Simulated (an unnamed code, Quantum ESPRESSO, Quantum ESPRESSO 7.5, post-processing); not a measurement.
## Thickness dependence of honeycomb SnS

Wanted: polarisability and band edges of honeycomb SnS, layer by layer.

Method: plane-wave DFT, LDA, GBRV ultrasoft pseudopotentials (geometry by the unnamed code with PAW datasets; geometry under PBE and PBE-D3(BJ)), in Quantum ESPRESSO 7.5.

## 1. Starting point

The cell holds 2 atoms: 1 S and 1 Sn. Cell: a = 3.750 Å, b = 3.750 Å, c = 18.460 Å, α = 90.0°, β = 90.0°, γ = 120.0°. It derives from SnS. Vacuum lies along c.

This sheet is a model structure: its symmetry is held, and its stability is not tested here.

## 2. Relaxation with the unnamed code, 1 layer

A relaxation in the unnamed code fixes the structure of this slab for the runs on it.

Contents of input.yaml:

```yaml
crystal:
  lattice:
    - [3.75, 0.0, 0.0]
    - [-1.875, 3.2475952642, 0.0]
    - [0.0, 0.0, 18.46]
  atoms:
    - { symbol: S, position: [0.6666666667, 0.3333333333, 0.4604550379] }
    - { symbol: Sn, position: [0.3333333333, 0.6666666667, 0.5395449621] }
kpoints:
  mp_grid: { grid: [12, 12, 1] }
hamiltonian:
  xc: pbe
scf:
  occupations: { method: fermi_dirac, width: 0.05 }
  convergence: { dr2_threshold: 1.0e-08 }
efield:
  axis: 3
  dipole_correction: true
  ramp_position: 0.97
  ramp_width: 0.04
relax:
  f_tol: 0.01
  cell: { fix: [c, alpha, beta] }
output:
  write_potential: true
  write_density: true
  volumetric_format: npy
```

Run with:

```
> dft run input.yaml --threads 4 --pin off --max-ram 8192MiB --backend cpu --events-out ev --progress --plain --runs-dir out
```

The runs that follow: ground state, 1 layer: no field; electrostatic potential, 1 layer; SCF with pw.x, 1 layer: field 0.1 V/Å; bands along a path, 1 layer: no field; polarisability from the dipole between 0 and 0.1 V/A, 1 layer; relaxation with the unnamed code, 2 layers; ground state, 2 layers: no field; electrostatic potential, 2 layers; SCF with pw.x, 2 layers: field 0.1 V/Å; bands along a path, 2 layers: no field; polarisability from the dipole between 0 and 0.1 V/A, 2 layers; relaxation with the unnamed code, 3 layers; SCF with pw.x, 3 layers: no field; electrostatic potential, 3 layers; self-consistent run, 3 layers: field 0.1 V/Å; potential by pp.x, 3 layers; bands along a path, 3 layers: no field; polarisability from the dipole between 0 and 0.1 V/A, 3 layers; the series side by side. Settings of the main run: tefield on, dipfield on, cutoff 40 Ry, smearing, fd smearing, smearing width 0.004 Ry, edir 3, emaxpos 0.97, eopreg 0.04, eamp 0 Hartree a.u., nbnd 14, SCF threshold 1.00e-9 Ry, gbrv-lda-1.5 potentials, 12×12×1 k-mesh, mpi ranks 4, pools 4, omp threads 1, 1 layers.

**Question.** What will these runs give for the 4πα/A of 1 layer; gap along the path, 1 layer; and 4πα/A of 2 layers?

The sheet polarisability 4πα/A grows as 3.95, 8.34 and 13.49 Å for 1, 2 and 3 layers (LDA, GBRV ultrasoft). The last layer adds 5.15 Å of 4πα/A at a spacing of 5.29 Å, nearly as much as a conductor would, so no permittivity is read off. The gap runs 2.25, 1.22 and 0.42 eV, falling with each layer: the layers are polar, and their steps add up and stagger the bands.

| Item | Value |
| --- | --- |
| 4πα/A of 1 layer | 3.95 Å |
| gap along the path, 1 layer | 2.25 eV |
| Kohn-Sham ionisation potential, 1 layer | 5.74 eV |
| 4πα/A of 2 layers | 8.34 Å |
| gap along the path, 2 layers | 1.22 eV |
| Kohn-Sham ionisation potential, 2 layers | 4.77 eV |
| 4πα/A of 3 layers | 13.49 Å |
| gap along the path, 3 layers | 0.42 eV |
| Kohn-Sham ionisation potential, 3 layers | 3.98 eV |

The single layer was relaxed under plain PBE (a = 3.750 Å), the stacks with a dispersion correction (a = 3.707 Å for two layers), so the first step mixes stacking with a strain of -1.1 %. The nearest atoms of neighbouring layers lie 3.81 Å apart. On the path the edges lie as follows: between K and Γ to M for 1, between K and Γ to near M for 2 and between K and Γ to near M for 3 (valence top to conduction bottom, by number of layers). One stacking was chosen. The ions are clamped in the field. Semilocal gaps are too small and shrink less with thickness than quasiparticle gaps, which also feel the screening by neighbours. Spin-orbit coupling is left out; depending on the atoms that carry the levels of interest, it can split and shift them by tens to hundreds of meV.

Measured cost of this study's runs, whether or not they are used above (SnS), on shared hosts:

| program | run | level | atoms | k-mesh | cutoff | hardware | runs | wall time |
| --- | --- | --- | --- | --- | --- | --- | --- | --- |
| unnamed code | cell relaxation | PBE | 2 | 12×12×1 | 420 eV | 4 threads of AMD EPYC 7R13 (Zen 3) | 1 | 5 s |
| unnamed code | cell relaxation | PBE-D3(BJ) | 4 | 12×12×1 | 420 eV | 4 threads of AMD EPYC 7R13 (Zen 3) | 1 | 20 s |
| unnamed code | cell relaxation | PBE-D3(BJ) | 6 | 12×12×1 | 420 eV | 4 threads of AMD EPYC 7R13 (Zen 3) | 1 | 43 s |

Each time is that of one step.

[Logs are printed without paths, hosts, clocks, repeated set-up lines and the standing remarks that a program may print on its own settings, such as how far it seeks lower states.]

[Hosts, paths, dates, database ids (printed as entryN), source tags and the programs' standing remarks are cut or masked in the printed files.]

[Maps of the electrostatic potential energy from the unnamed code leave out the sawtooth potential of an applied field or a dipole correction, so their vacuum need not be flat; planar profiles and work functions include it.]
